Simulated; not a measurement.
# Interface layers in Al/LiF/Pt, part 2 of 7

What does a monolayer at the interface do to tunnelling in Al/LiF/Pt? The lower electrode is Al fcc(111), the upper one Pt fcc(111); the barrier is LiF rock salt(111) (Li and Li faces). In the first transport cell, after relaxation, the nearest pair of electrode and barrier is Al–Li at 2.71 Å, along the normal, at the lower face and Pt–Li at 2.42 Å, along the normal, at the upper one. Added layers are forced onto the same net, whatever their own spacing. All share a net of side 2.857 Å, which strains the lower electrode by +0.0 %, the upper one by +1.8 % and the barrier by -0.7 %, against typed lattice constants near PBE's. The first steps treat the bulk electrodes alone.

PBE DFT, plane waves, PAW files (the session's first sound run).

So far: Set-up; The strained electrode, electrode Al fcc(111), k-mesh 18×18×4; Layer spacing of the electrode, electrode Pt fcc(111), k-mesh 18×18×5.

## (4) Relaxation, 17 atoms, spin none

System of this step: Al/LiF/Pt. The cell holds 17 atoms: 4 Al, 5 Li, 4 F and 4 Pt. Its edges and angles: a = 2.857 Å, b = 2.857 Å, c = 44.465 Å, α = 90.0°, β = 90.0°, γ = 120.0°. Vacuum lies along c.

Tunnelling depends exponentially on distance, so the interfaces are relaxed first. A short slab in vacuum serves: only the barrier and the layers next to it are taken over, and later cells can add or drop layers in the barrier's middle. The dipole correction removes the field that unlike faces would set up across the vacuum.

Input file input.yaml:

```yaml
crystal:
  lattice:
    - [2.857, 0.0, 0.0]
    - [-1.4285, 2.4742345786, 0.0]
    - [0.0, 0.0, 44.4649667748]
  atoms:
    - { symbol: Al, position: [0.0, 0.0, 0.1799169229] }
    - { symbol: Al, position: [0.33333333, 0.66666667, 0.2323701306] }
    - { symbol: Al, position: [0.66666667, 0.33333333, 0.2848233383] }
    - { symbol: Al, position: [0.0, 0.0, 0.337276546] }
    - { symbol: Li, position: [0.0, 0.0, 0.394400169] }
    - { symbol: F, position: [0.33333333, 0.66666667, 0.4209578747] }
    - { symbol: Li, position: [0.66666667, 0.33333333, 0.4475155803] }
    - { symbol: F, position: [0.0, 0.0, 0.474073286] }
    - { symbol: Li, position: [0.33333333, 0.66666667, 0.5006309917] }
    - { symbol: F, position: [0.66666667, 0.33333333, 0.5271886973] }
    - { symbol: Li, position: [0.0, 0.0, 0.553746403] }
    - { symbol: F, position: [0.33333333, 0.66666667, 0.5803041087] }
    - { symbol: Li, position: [0.66666667, 0.33333333, 0.6068618143] }
    - { symbol: Pt, position: [0.66666667, 0.33333333, 0.6673588797] }
    - { symbol: Pt, position: [0.0, 0.0, 0.7182669455] }
    - { symbol: Pt, position: [0.33333333, 0.66666667, 0.7691750113] }
    - { symbol: Pt, position: [0.66666667, 0.33333333, 0.8200830771] }
kpoints:
  mp_grid: { grid: [12, 12, 1] }
scf:
  occupations: { method: fermi_dirac, width: 0.1 }
  max_iter: 150
hamiltonian:
  xc: pbe
efield:
  axis: 3
  dipole_correction: true
relax:
  f_tol: 0.04
  max_steps: 60
output:
  forces: true
```

Launch:

```console
> dft run input.yaml --threads 4 --pin off --max-ram 12288MiB --backend cpu --events-out ev --progress --plain --runs-dir out
```

Numbers of over 12 decimals in the logs are rounded to 6 here.

The program printed:

```text
[...]
Crystal: 17 atoms, lattice volume = 314.318 Å³
Basis set: ecut = 420 eV, 6197 PW (Γ), exchange–correlation on 40×40×600 points (8 copies of the dense FFT grid, shifted against one another)
Bands: 81, of which v1, the nominal top of the filled ones, is band 64 counted from 1 (63 counted from 0)
Symmetry: 6 space group operations
[...]
k-points: 19 of 144 (time reversal used)
[...]
SCF iter   1: F=—  HF=-56510.409515 eV  |F-HF|=—  |Δ(HF+E_count)|=         —  Δρ=1.34e-2  dr2=6.67e1  ethr=1.77e-3  p=-0.069 e·Å  D=-3.98e-2 V/Å  ΔV_dip=1.77 eV  dr2_dipole=7.51e1  V_vac-E_F(+/−)=5.27/3.50 eV  ⟨swp⟩=7.9  Hψ=6865  notcnv=0  defer=49
efield: sawtooth ramp at fractional position 0.9500 (placed from the atoms, in the widest stretch of the axis that holds none; the zero of the levels goes with the place), width 0.1000; the density the first Hamiltonian is built on has a dipole p = -0.069 e·Å; the dipole correction subtracts the counter field D = -3.98e-2 V/Å, which shifts the + side's vacuum level by +1.77 eV against the − side's; the planar-averaged density in the ramp window peaks in size at 2.4e-4 e/Å³
[...]
SCF iter   2: F=—  HF=-56510.155676 eV  |F-HF|=—  |Δ(HF+E_count)|=   2.54e-1  Δρ=4.01e-3  dr2=4.30e-1  ethr=1.77e-3  p=-0.055 e·Å  D=-3.17e-2 V/Å  ΔV_dip=1.41 eV  dr2_dipole=4.85e-1  V_vac-E_F(+/−)=5.60/4.19 eV  ⟨swp⟩=2.8  Hψ=2019  notcnv=0  defer=91
[...]
SCF iter   8: F=-56510.130339 eV  HF=-56510.130347 eV  |F-HF|=7.94e-6  |Δ(HF+E_count)|=   6.13e-7  Δρ=2.36e-5  dr2=9.01e-6  ethr=3.15e-8  p=-0.058 e·Å  D=-3.35e-2 V/Å  ΔV_dip=1.49 eV  dr2_dipole=1.38e-7  V_vac-E_F(+/−)=5.62/4.13 eV  ⟨swp⟩=4.0  Hψ=4555  notcnv=0
SCF 1 converged in 8 iterations: F = -56510.130339 eV  dr2 = 9.01e-6
[...]
relax step   1: F+E_penalty+E_count = -56510.13033871 eV  Δ(F+E_penalty+E_count) = +0.000e0 eV  max|allowed force component| = 7.047e-1 eV/Å  Δτ_max = 0.0000 Å  (8 SCF iters, dr2 threshold 4.00e-5 eV, accepted)
[...]
SCF iter   1: F=—  HF=-56510.334671 eV  |F-HF|=—  |Δ(HF+E_count)|=         —  Δρ=9.57e-3  dr2=2.09e0  ethr=1.65e-3  p=-0.058 e·Å  D=-3.35e-2 V/Å  ΔV_dip=1.49 eV  dr2_dipole=6.11e-2  V_vac-E_F(+/−)=5.64/4.15 eV  ⟨swp⟩=1.0  Hψ=5990  notcnv=0  defer=65
efield: sawtooth ramp at fractional position 0.9500 (handed on by an earlier solve), width 0.1000; the density the first Hamiltonian is built on has a dipole p = -0.058 e·Å; the dipole correction subtracts the counter field D = -3.35e-2 V/Å, which shifts the + side's vacuum level by +1.49 eV against the − side's; the planar-averaged density in the ramp window peaks in size at 1.7e-5 e/Å³
[...]
SCF iter   2: F=—  HF=-56510.252538 eV  |F-HF|=—  |Δ(HF+E_count)|=   8.21e-2  Δρ=4.37e-3  dr2=1.74e-1  ethr=1.65e-3  p=-0.062 e·Å  D=-3.59e-2 V/Å  ΔV_dip=1.60 eV  dr2_dipole=8.00e-2  V_vac-E_F(+/−)=5.72/4.12 eV  ⟨swp⟩=2.8  Hψ=2108  notcnv=0  defer=68
[...]
SCF iter   7: F=-56510.228150 eV  HF=-56510.228158 eV  |F-HF|=7.28e-6  |Δ(HF+E_count)|=   3.19e-6  Δρ=2.69e-5  dr2=8.66e-6  ethr=2.44e-8  p=-0.059 e·Å  D=-3.38e-2 V/Å  ΔV_dip=1.50 eV  dr2_dipole=4.23e-7  V_vac-E_F(+/−)=5.62/4.12 eV  ⟨swp⟩=4.2  Hψ=4773  notcnv=0
WARN: efield: at this solve's end the planar-averaged density reaches 1.28e-5 e/Å³ inside the ramp window [0.9275, 0.0725] (bound 1e-5 e/Å³); by the running means of the window's planes the mean density over a ramp is at most 1.18e-5 e/Å³, which is held to the bound (the quickstart, § The vacuum guard, A window that rings); the window's nearer edge stands 4.74 Å from this solve's nearest atom along the axis. Its work [...]
SCF 2 converged in 7 iterations: F = -56510.228150 eV  dr2 = 8.66e-6
[...]
relax step   2: F+E_penalty+E_count = -56510.22815039 eV  Δ(F+E_penalty+E_count) = -9.781e-2 eV  max|allowed force component| = 5.217e-1 eV/Å  Δτ_max = 0.1947 Å  (7 SCF iters, dr2 threshold 3.10e-5 eV, accepted)
[...]
SCF iter   8: F=-56510.257279 eV  HF=-56510.257282 eV  |F-HF|=2.59e-6  |Δ(HF+E_count)|=   2.45e-7  Δρ=1.63e-5  dr2=3.11e-6  ethr=1.34e-8  p=-0.058 e·Å  D=-3.33e-2 V/Å  ΔV_dip=1.48 eV  dr2_dipole=1.86e-8  V_vac-E_F(+/−)=5.60/4.12 eV  ⟨swp⟩=4.0  Hψ=4721  notcnv=0
[...]
SCF 3 converged in 8 iterations: F = -56510.257279 eV  dr2 = 3.11e-6
relax step   3: F+E_penalty+E_count = -56510.25727908 eV  Δ(F+E_penalty+E_count) = -2.913e-2 eV  max|allowed force component| = 1.722e-1 eV/Å  Δτ_max = 0.1232 Å  (8 SCF iters, dr2 threshold 1.70e-5 eV, accepted)
[...]
relax step   4: F+E_penalty+E_count = -56510.26339146 eV  Δ(F+E_penalty+E_count) = -6.112e-3 eV  max|allowed force component| = 9.429e-2 eV/Å  Δτ_max = 0.0160 Å  (5 SCF iters, dr2 threshold 3.23e-6 eV, accepted)
SCF iter   1: F=—  HF=-56510.267490 eV  |F-HF|=—  |Δ(HF+E_count)|=         —  Δρ=1.15e-3  dr2=1.13e-2  ethr=2.09e-4  p=-0.058 e·Å  D=-3.33e-2 V/Å  ΔV_dip=1.48 eV  dr2_dipole=5.78e-3  V_vac-E_F(+/−)=5.60/4.12 eV  ⟨swp⟩=2.7  Hψ=2832  notcnv=0  defer=94
[...]
SCF iter   9: F=-56510.266170 eV  HF=-56510.266170 eV  |F-HF|=1.08e-8  |Δ(HF+E_count)|=   2.69e-8  Δρ=1.67e-6  dr2=3.25e-8  ethr=7.87e-11  p=-0.058 e·Å  D=-3.34e-2 V/Å  ΔV_dip=1.48 eV  dr2_dipole=2.82e-14  V_vac-E_F(+/−)=5.61/4.12 eV  ⟨swp⟩=4.0  Hψ=3869  notcnv=0
SCF 5 converged in 9 iterations: F = -56510.266170 eV  dr2 = 3.25e-8
relax step   5: F+E_penalty+E_count = -56510.26617046 eV  Δ(F+E_penalty+E_count) = -2.779e-3 eV  max|allowed force component| = 3.819e-2 eV/Å  Δτ_max = 0.0238 Å  (9 SCF iters, accepted)
SCF converged after 9 iterations
Free energy (F): -56510.266170 eV
[...]
Internal energy: -56509.975855 eV  (E = F + TS)
E sigma→0 (E₀):  -56510.121013 eV
Entropy (-TS):   -0.290315 eV (-17.077 meV/atom)
Fermi energy:    6.263839 eV
Dipole field:    D = -0.033371 V/Å  (p = -0.057966 e·Å, saw-weighted, corrected)
Work function:   Φ+ = 5.6053 eV   Φ− = 4.1214 eV
Levels:          The Fermi level and band energies are counted from a zero that moves with the ramp; work functions are not
[...]
--- Forces (eV/Å), atoms counted from 1 ---
  atom   1  Al     0.00000000    -0.00000000    -0.00067533
  atom   2  Al     0.00000000     0.00000000     0.00001301
  atom   3  Al     0.00000000     0.00000000    -0.00120517
  atom   4  Al     0.00000000     0.00000000    -0.00308537
  atom   5  Li     0.00000000    -0.00000000     0.03819282
  atom   6  F      0.00000000    -0.00000000    -0.02165745
  atom   7  Li    -0.00000000    -0.00000000    -0.01265312
  atom   8  F      0.00000000    -0.00000000     0.00351682
  atom   9  Li     0.00000000    -0.00000000    -0.00313389
  atom  10  F      0.00000000    -0.00000000    -0.01174275
  atom  11  Li    -0.00000000    -0.00000000    -0.03171467
  atom  12  F      0.00000000     0.00000000     0.03490814
  atom  13  Li     0.00000000     0.00000000     0.00744951
  atom  14  Pt     0.00000000     0.00000000     0.00885135
  atom  15  Pt     0.00000000     0.00000000    -0.00706034
  atom  16  Pt     0.00000000    -0.00000000     0.00337440
  atom  17  Pt     0.00000000    -0.00000000    -0.00336383
  max |Σ_I F_I| component: 1.42e-5 eV/Å
--- Relaxed structure (5 steps of the walk, 5 accepted, 0 SCFs on fresh bases) ---
  F+E_penalty+E_count = -56510.26617046 eV   max|allowed force component| = 3.819e-2 eV/Å
  atoms:
    - { symbol: Al, position: [-1.3829255045938764e-17, -6.530723672745083e-18, 0.178088] }
    - { symbol: Al, position: [0.333333, 0.666667, 0.231248] }
    - { symbol: Al, position: [0.666667, 0.333333, 0.283695] }
[...]
- { symbol: Li, position: [-3.947550392261047e-18, -6.530723672745111e-18, 0.397524] }
    - { symbol: F, position: [0.333333, 0.666667, 0.423032] }
    - { symbol: Li, position: [0.666667, 0.333333, 0.450518] }
    - { symbol: F, position: [-6.1124007197630146e-18, -6.530723672745075e-18, 0.476112] }
    - { symbol: Li, position: [0.333333, 0.666667, 0.503487] }
    - { symbol: F, position: [0.666667, 0.333333, 0.529097] }
    - { symbol: Li, position: [-4.853968872728237e-18, -6.530723672745146e-18, 0.556416] }
    - { symbol: F, position: [0.333333, 0.666667, 0.581903] }
    - { symbol: Li, position: [0.666667, 0.333333, 0.608719] }
    - { symbol: Pt, position: [0.666667, 0.333333, 0.663113] }
    - { symbol: Pt, position: [-1.737441781559965e-17, -6.5307236727450795e-18, 0.714661] }
    - { symbol: Pt, position: [0.333333, 0.666667, 0.764999] }
    - { symbol: Pt, position: [0.666667, 0.333333, 0.815779] }
```

Elapsed: 54 s, on 4 threads of Arm Neoverse V1, shared host; peak memory 1 GiB.

This run has no spin polarisation although its electron count is odd.

Step by step:

```csv
step,energy less that of the first step (eV),largest force component (eV/Å)
1,0.0000,0.7047
2,-0.0978,0.5217
3,-0.1269,0.1722
4,-0.1331,0.0943
5,-0.1358,0.0382
```

Forces are held to the 6 operations that the run works with; a distortion that breaks them can't arise in this run.

The atoms that moved most (Å):

```csv
atom,dx,dy,dz,length
Pt17,0.000,0.000,-0.191,0.191
Pt14,0.000,0.000,-0.189,0.189
Pt16,0.000,0.000,-0.186,0.186
Pt15,0.000,0.000,-0.160,0.160
Li5,0.000,0.000,0.139,0.139
Li7,0.000,0.000,0.133,0.133
Li9,0.000,0.000,0.127,0.127
Li11,0.000,0.000,0.119,0.119
```

Numbers from this step:

- free energy: -56510.2662 eV
- Fermi energy: 6.264 eV

The largest force component on a free atom ends at 0.038 eV/Å. At one or more of this run's solves the program warned of density in the dipole ramp over its bound, where dipole, forces and levels can be off.

(Continued in part 3 of 7.)

[Logs are printed without paths, hosts, clocks, repeated set-up lines and the standing remarks that a program may print on its own settings, such as how far it seeks lower states.]

[Hosts, paths, dates, database ids (printed as entryN), source tags and the programs' standing remarks are cut or masked in the printed files.]
